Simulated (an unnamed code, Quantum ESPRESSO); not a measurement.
# Band offsets of the ZnS/Si(110) superlattice, 5 + 5 layers, a = 5.351 Å, part 3 of 7

Aim: valence and conduction offsets of the ZnS/Si(110) superlattice, 5 + 5 layers, a = 5.351 Å from the line-up of mean potentials.

Quantum ESPRESSO 7.5; plane-wave DFT, LDA, GBRV ultrasoft pseudopotentials; cross-check by the unnamed code with PAW datasets.

So far. Step 3 (SCF with pw.x of bulk ZnS): The run needed 8 iterations to bring the estimated error under 1e-07 Ry.

### 7. Ground state of bulk Si

System of this step: Si, diamond at a = 5.351 Å. Symmetry: Fd-3m, No. 227, cubic system. The conventional cell has a = 5.351 Å, b = 5.351 Å, c = 5.351 Å, α = 90.00°, β = 90.00°, γ = 90.00°. Nearest to Si lie 4 Si at 2.32 Å.

File b.in:

```
&control
  prefix = 'b'
  outdir = './out'
  pseudo_dir = './pseudo'
  calculation = 'scf'
  tprnfor = .true.
/
&system
  ibrav = 0
  nat = 4
  ntyp = 1
  ecutwfc = 40
  ecutrho = 200
  occupations = 'smearing'
  smearing = 'fd'
  degauss = 0.002
/
&electrons
  conv_thr = 1e-07
  mixing_beta = 0.5
  electron_maxstep = 120
/
ATOMIC_SPECIES
  Si  28.0850  si_lda_v1.uspp.F.UPF
CELL_PARAMETERS angstrom
  5.35100000000000 0.00000000000000 0.00000000000000
  0.00000000000000 3.78372838612922 0.00000000000000
  0.00000000000000 0.00000000000000 3.78372838612922
ATOMIC_POSITIONS crystal
  Si  0.000000000000 0.000000000000 0.000000000000
  Si  0.250000000000 0.500000000000 0.000000000000
  Si  0.500000000000 0.500000000000 0.500000000000
  Si  0.750000000000 0.000000000000 0.500000000000
K_POINTS automatic
  6 8 8 0 0 0
```

Run with:

```bash
> OMP_NUM_THREADS=1 mpirun -n 4 pw.x -nk 4 -in b.in > b.out
```

Output:

```text
[banner, memory and clock lines left out]
Program PWSCF v.7.5 starts

          URL

     Found identity + ( -0.5000 -0.5000 -0.5000) symmetry
     This is a supercell, fractional translations are disabled
     Message from routine setup:
     using ibrav=0 with symmetry is DISCOURAGED, use correct ibrav instead

     G-vector sticks info

     bravais-lattice index     =            0
     lattice parameter (alat)  =      10.1119  a.u.
     unit-cell volume          =     516.9773 (a.u.)^3
     number of atoms/cell      =            4
     number of atomic types    =            1
     number of electrons       =        16.00
     number of Kohn-Sham states=           12
     kinetic-energy cutoff     =      40.0000  Ry
     charge density cutoff     =     200.0000  Ry
     scf convergence threshold =      1.0E-07
     mixing beta               =       0.5000
     number of iterations used =            8  plain     mixing
     Exchange-correlation= SLA  PZ   NOGX NOGC
                           (   1   1   0   0   0   0   0)

     celldm(1)=  10.111924  celldm(2)=   0.000000  celldm(3)=   0.000000
     celldm(4)=   0.000000  celldm(5)=   0.000000  celldm(6)=   0.000000

     crystal axes: (cart. coord. in units of alat)
               a(1) = (   1.000000   0.000000   0.000000 )
               a(2) = (   0.000000   0.707107   0.000000 )
               a(3) = (   0.000000   0.000000   0.707107 )

     reciprocal axes: (cart. coord. in units 2 pi/alat)
               b(1) = (  1.000000  0.000000  0.000000 )
               b(2) = (  0.000000  1.414214  0.000000 )
               b(3) = (  0.000000  0.000000  1.414214 )

     PseudoPot. # 1 for Si read from file:
     ./pseudo/si_lda_v1.uspp.F.UPF
     Pseudo is Ultrasoft + core correction, Zval =  4.0
     Generated by new atomic code, or converted to UPF format
     Using radial grid of  899 points,  6 beta functions with:
                l(1) =   0
                l(2) =   0
                l(3) =   1
                l(4) =   1
                l(5) =   2
                l(6) =   2
     Q(r) pseudized with  8 coefficients,  rinner =    0.900   0.900   0.900
                                                       0.900   0.900

     atomic species   valence    mass     pseudopotential
     Si                4.00    28.08500     Si( 1.00)

      8 Sym. Ops. (no inversion) found

   Cartesian axes

     site n.     atom                  positions (alat units)
         1        Si     tau(   1) = (   0.0000000   0.0000000   0.0000000  )
         2        Si     tau(   2) = (   0.2500000   0.3535534   0.0000000  )
         3        Si     tau(   3) = (   0.5000000   0.3535534   0.3535534  )
         4        Si     tau(   4) = (   0.7500000   0.0000000   0.3535534  )

     number of k points=    60  Fermi-Dirac smearing, width (Ry)=  0.0020
                       cart. coord. in units 2pi/alat
        k(    1) = (   0.0000000   0.0000000   0.0000000), wk =   0.0052083
        k(    2) = (   0.0000000   0.0000000   0.1767767), wk =   0.0208333
        k(    3) = (   0.0000000   0.0000000   0.3535534), wk =   0.0208333
        k(    4) = (   0.0000000   0.0000000   0.5303301), wk =   0.0208333
        k(    5) = (   0.0000000   0.0000000  -0.7071068), wk =   0.0104167
        k(    6) = (   0.0000000   0.1767767   0.1767767), wk =   0.0208333
        k(    7) = (   0.0000000   0.1767767   0.3535534), wk =   0.0416667
        k(    8) = (   0.0000000   0.1767767   0.5303301), wk =   0.0416667
        k(    9) = (   0.0000000   0.1767767  -0.7071068), wk =   0.0208333
        k(   10) = (   0.0000000   0.3535534   0.3535534), wk =   0.0208333
        k(   11) = (   0.0000000   0.3535534   0.5303301), wk =   0.0416667
        k(   12) = (   0.0000000   0.3535534  -0.7071068), wk =   0.0208333
        k(   13) = (   0.0000000   0.5303301   0.5303301), wk =   0.0208333
        k(   14) = (   0.0000000   0.5303301  -0.7071068), wk =   0.0208333
        k(   15) = (   0.0000000  -0.7071068  -0.7071068), wk =   0.0052083
        k(   16) = (   0.1666667   0.0000000   0.0000000), wk =   0.0104167
        k(   17) = (   0.1666667   0.0000000   0.1767767), wk =   0.0416667
        k(   18) = (   0.1666667   0.0000000   0.3535534), wk =   0.0416667
        k(   19) = (   0.1666667   0.0000000   0.5303301), wk =   0.0416667
        k(   20) = (   0.1666667   0.0000000  -0.7071068), wk =   0.0208333
        k(   21) = (   0.1666667   0.1767767   0.1767767), wk =   0.0416667
        k(   22) = (   0.1666667   0.1767767   0.3535534), wk =   0.0833333
        k(   23) = (   0.1666667   0.1767767   0.5303301), wk =   0.0833333
        k(   24) = (   0.1666667   0.1767767  -0.7071068), wk =   0.0416667
        k(   25) = (   0.1666667   0.3535534   0.3535534), wk =   0.0416667
        k(   26) = (   0.1666667   0.3535534   0.5303301), wk =   0.0833333
        k(   27) = (   0.1666667   0.3535534  -0.7071068), wk =   0.0416667
        k(   28) = (   0.1666667   0.5303301   0.5303301), wk =   0.0416667
        k(   29) = (   0.1666667   0.5303301  -0.7071068), wk =   0.0416667
        k(   30) = (   0.1666667  -0.7071068  -0.7071068), wk =   0.0104167
        k(   31) = (   0.3333333   0.0000000   0.0000000), wk =   0.0104167
        k(   32) = (   0.3333333   0.0000000   0.1767767), wk =   0.0416667
        k(   33) = (   0.3333333   0.0000000   0.3535534), wk =   0.0416667
        k(   34) = (   0.3333333   0.0000000   0.5303301), wk =   0.0416667
        k(   35) = (   0.3333333   0.0000000  -0.7071068), wk =   0.0208333
        k(   36) = (   0.3333333   0.1767767   0.1767767), wk =   0.0416667
        k(   37) = (   0.3333333   0.1767767   0.3535534), wk =   0.0833333
        k(   38) = (   0.3333333   0.1767767   0.5303301), wk =   0.0833333
        k(   39) = (   0.3333333   0.1767767  -0.7071068), wk =   0.0416667
        k(   40) = (   0.3333333   0.3535534   0.3535534), wk =   0.0416667
        k(   41) = (   0.3333333   0.3535534   0.5303301), wk =   0.0833333
        k(   42) = (   0.3333333   0.3535534  -0.7071068), wk =   0.0416667
        k(   43) = (   0.3333333   0.5303301   0.5303301), wk =   0.0416667
        k(   44) = (   0.3333333   0.5303301  -0.7071068), wk =   0.0416667
        k(   45) = (   0.3333333  -0.7071068  -0.7071068), wk =   0.0104167
        k(   46) = (  -0.5000000   0.0000000   0.0000000), wk =   0.0052083
        k(   47) = (  -0.5000000   0.0000000   0.1767767), wk =   0.0208333
        k(   48) = (  -0.5000000   0.0000000   0.3535534), wk =   0.0208333
        k(   49) = (  -0.5000000   0.0000000   0.5303301), wk =   0.0208333
[...]
8.7269   8.8262  10.1215  10.9068

          k = 0.1667 0.1768 0.5303 (  2205 PWs)   bands (ev):

    -4.3044  -2.6402  -0.4060   1.5139   2.4855   3.9574   4.2400   4.8869
     8.6732   9.3875  10.0420  10.4385

          k = 0.1667 0.1768-0.7071 (  2210 PWs)   bands (ev):

    -3.4531  -3.4531   0.3282   0.3282   3.2184   3.2184   4.5016   4.5016
     9.1001   9.1001  10.0363  10.0363

          k = 0.1667 0.3536 0.3536 (  2203 PWs)   bands (ev):

    -4.5550  -2.1212  -0.5549   2.0376   2.5209   3.2329   4.0293   4.7835
     8.1838   9.7344   9.9349  10.9267

          k = 0.1667 0.3536 0.5303 (  2205 PWs)   bands (ev):

    -3.8860  -2.2281  -0.5705   1.3450   2.1540   3.5847   3.6039   4.2086
     7.8468   8.5450   9.5397  11.0574

          k = 0.1667 0.3536-0.7071 (  2200 PWs)   bands (ev):

    -3.0303  -3.0303   0.1925   0.1926   2.7933   2.7933   3.9828   3.9828
     7.8494   7.8494  10.0890  10.0891

          k = 0.1667 0.5303 0.5303 (  2212 PWs)   bands (ev):

    -3.2119  -1.7140  -1.0745   0.5613   2.1521   3.3209   3.6426   3.7095
     7.5272   7.6290   8.3996   9.7339

          k = 0.1667 0.5303-0.7071 (  2212 PWs)   bands (ev):

    -2.3453  -2.3453  -0.4728  -0.4727   2.7054   2.7055   3.6965   3.6965
     7.2981   7.2981   8.6668   8.6668

          k = 0.1667-0.7071-0.7071 (  2220 PWs)   bands (ev):

    -1.4458  -1.4458  -1.4458  -1.4458   3.1670   3.1670   3.1670   3.1671
     7.6556   7.6556   7.6556   7.6556

          k = 0.3333 0.0000 0.0000 (  2204 PWs)   bands (ev):

    -5.2913  -3.8163   1.4173   3.9562   3.9562   4.4569   5.2254   5.2254
     7.0516   8.0983   8.3100  10.8369

          k = 0.3333 0.0000 0.1768 (  2203 PWs)   bands (ev):

    -5.1546  -3.7012   1.1650   3.4744   3.4847   4.0598   5.2817   5.4576
     7.5904   8.7199   9.0422  10.0022

          k = 0.3333 0.0000 0.3536 (  2203 PWs)   bands (ev):

    -4.7543  -3.3977   0.3058   1.9468   3.3339   4.3545   5.4016   5.5801
     8.1113   8.6171   9.8064  10.2477

          k = 0.3333 0.0000 0.5303 (  2211 PWs)   bands (ev):

    -4.1322  -3.1350  -0.5300   0.5572   3.7895   4.7808   5.2773   5.4313
     8.2635   8.5838   9.8716   9.9597

          k = 0.3333 0.0000-0.7071 (  2214 PWs)   bands (ev):

    -3.4376  -3.4376  -0.4243  -0.4242   4.5342   4.5342   5.2052   5.2052
     8.5991   8.5991   9.7993   9.7993

          k = 0.3333 0.1768 0.1768 (  2197 PWs)   bands (ev):

    -5.0178  -3.5846   1.0205   3.1082   3.2141   3.9867   4.3459   5.9383
     8.4595   9.4045   9.4154   9.7616

          k = 0.3333 0.1768 0.3536 (  2212 PWs)   bands (ev):

    -4.6168  -3.2754   0.3279   1.9758   2.8495   4.2133   4.2559   5.7297
     9.1861   9.2492   9.9456  10.2235

          k = 0.3333 0.1768 0.5303 (  2211 PWs)   bands (ev):

    -3.9932  -2.9997  -0.4690   0.6208   3.2631   4.4642   4.5572   5.0629
     8.8355   9.1463   9.7111   9.7964

          k = 0.3333 0.1768-0.7071 (  2212 PWs)   bands (ev):

    -3.2962  -3.2961  -0.3586  -0.3586   3.9938   3.9938   4.7814   4.7814
     8.6377   8.6377  10.0759  10.0759

          k = 0.3333 0.3536 0.3536 (  2208 PWs)   bands (ev):

    -4.2136  -2.9432   0.1537   1.7187   2.1054   3.2160   4.3034   5.1544
     8.9315   9.6666   9.8623  11.1290

          k = 0.3333 0.3536 0.5303 (  2217 PWs)   bands (ev):

    -3.5843  -2.6114  -0.4048   0.6830   2.2186   3.1438   4.3957   4.3975
     8.1386   8.9308  10.4280  11.0853

          k = 0.3333 0.3536-0.7071 (  2208 PWs)   bands (ev):

    -2.8777  -2.8777  -0.2664  -0.2664   2.8100   2.8100   4.2491   4.2491
     8.1850   8.1850  11.2705  11.2705

          k = 0.3333 0.5303 0.5303 (  2218 PWs)   bands (ev):

    -2.9403  -2.0969  -0.6730   0.2550   1.8449   2.5781   3.5705   3.9991
     7.8630   9.1565   9.7474  11.3090

          k = 0.3333 0.5303-0.7071 (  2212 PWs)   bands (ev):

    -2.2061  -2.2061  -0.5517  -0.5517   2.2570   2.2570   3.4420   3.4420
     8.3813   8.3813  10.2896  10.2896

          k = 0.3333-0.7071-0.7071 (  2196 PWs)   bands (ev):

    -1.3522  -1.3521  -1.3521  -1.3521   2.6360   2.6360   2.6360   2.6360
     9.1420   9.1420   9.1420   9.1420

          k =-0.5000 0.0000 0.0000 (  2188 PWs)   bands (ev):

    -4.6705  -4.6705   2.9523   2.9523   4.5023   4.5023   4.5023   4.5023
     7.4848   7.4848   9.5077   9.5078

          k =-0.5000 0.0000 0.1768 (  2184 PWs)   bands (ev):

    -4.5414  -4.5413   2.3609   2.3609   4.3839   4.3839   4.5898   4.5898
     8.1097   8.1097  10.0693  10.0693

          k =-0.5000 0.0000 0.3536 (  2210 PWs)   bands (ev):

    -4.1726  -4.1726   1.0563   1.0563   4.5810   4.5810   4.8247   4.8247
     8.6812   8.6812  10.1614  10.1614

          k =-0.5000 0.0000 0.5303 (  2230 PWs)   bands (ev):

    -3.6567  -3.6567  -0.1654  -0.1654   4.9941   4.9941   5.1062   5.1062
     8.4537   8.4537   9.6735   9.6735

          k =-0.5000 0.0000-0.7071 (  2208 PWs)   bands (ev):

    -3.3433  -3.3432  -0.7282  -0.7282   5.2428   5.2428   5.2429   5.2429
     8.0609   8.0609   9.7594   9.7595

          k =-0.5000 0.1768 0.1768 (  2192 PWs)   bands (ev):

    -4.4118  -4.4117   2.1332   2.1332   3.6227   3.6227   4.9919   4.9919
     8.8709   8.8709  10.4261  10.4263

          k =-0.5000 0.1768 0.3536 (  2204 PWs)   bands (ev):

    -4.0412  -4.0412   1.0938   1.0938   3.5079   3.5079   5.1964   5.1964
     9.4279   9.4279   9.7937   9.7937

          k =-0.5000 0.1768 0.5303 (  2222 PWs)   bands (ev):

    -3.5209  -3.5208  -0.0886  -0.0885   3.9202   3.9202   5.1690   5.1690
     8.8490   8.8491  10.0717  10.0720

          k =-0.5000 0.1768-0.7071 (  2204 PWs)   bands (ev):

    -3.2024  -3.2024  -0.6491  -0.6491   4.2722   4.2723   4.9689   4.9689
     8.8166   8.8166   9.5645   9.5645

          k =-0.5000 0.3536 0.3536 (  2234 PWs)   bands (ev):

    -3.6639  -3.6639   0.9032   0.9032   2.5275   2.5275   5.1007   5.1007
     8.8720   8.8720  11.3128  11.3129

          k =-0.5000 0.3536 0.5303 (  2204 PWs)   bands (ev):

    -3.1261  -3.1261   0.0405   0.0405   2.6031   2.6031   4.6031   4.6031
     8.8807   8.8807  10.5786  10.5787

          k =-0.5000 0.3536-0.7071 (  2216 PWs)   bands (ev):

    -2.7866  -2.7866  -0.4924  -0.4924   2.8822   2.8822   4.2126   4.2126
     9.5081   9.5081   9.5593   9.5593

          k =-0.5000 0.5303 0.5303 (  2204 PWs)   bands (ev):

    -2.5389  -2.5389  -0.2013  -0.2013   2.0216   2.0216   3.7613   3.7613
     9.2741   9.2741  11.0133  11.0133

          k =-0.5000 0.5303-0.7071 (  2224 PWs)   bands (ev):

    -2.1237  -2.1237  -0.6141  -0.6141   2.1355   2.1355   3.2444   3.2444
     9.9260   9.9260  10.3095  10.3095

          k =-0.5000-0.7071-0.7071 (  2248 PWs)   bands (ev):

    -1.3011  -1.3011  -1.3011  -1.3011   2.4098   2.4098   2.4098   2.4098
    10.6666  10.6666  10.6666  10.6667

     the Fermi energy is     6.6804 ev

!    total energy              =     -38.51969423 Ry
     estimated scf accuracy    <          2.2E-09 Ry
     smearing contrib. (-TS)   =      -0.00000037 Ry
     internal energy E=F+TS    =     -38.51969386 Ry

     The total energy is F=E-TS. E is the sum of the following terms:
     one-electron contribution =      10.77233687 Ry
     hartree contribution      =       2.15306510 Ry
     xc contribution           =     -17.35118273 Ry
     ewald contribution        =     -34.09391310 Ry

     convergence has been achieved in   7 iterations

     Forces acting on atoms (cartesian axes, Ry/au):

     atom    1 type  1   force =     0.00000000    0.00000000    0.00000000
     atom    2 type  1   force =     0.00000582    0.00000000    0.00000000
     atom    3 type  1   force =     0.00000000    0.00000000    0.00000000
     atom    4 type  1   force =    -0.00000582    0.00000000    0.00000000

     Total force =     0.000008     Total SCF correction =     0.000006
     SCF correction compared to forces is large: reduce conv_thr to get better values

     XML data file, charge density, pseudopotentials, collected wavefunctions

```

Numbers from this step:

| Property | Result |
| --- | --- |
| free energy | -524.0871 eV |
| Fermi energy | 6.680 eV |

(Continued in part 4 of 7.)

[Logs are printed without paths, hosts, clocks, repeated set-up lines and the standing remarks that a program may print on its own settings, such as how far it seeks lower states.]

[Hosts, paths, dates, database ids (printed as entryN), source tags and the programs' standing remarks are cut or masked in the printed files.]

[Maps of the electrostatic potential energy from the unnamed code leave out the sawtooth potential of an applied field or a dipole correction, so their vacuum need not be flat; planar profiles and work functions include it.]
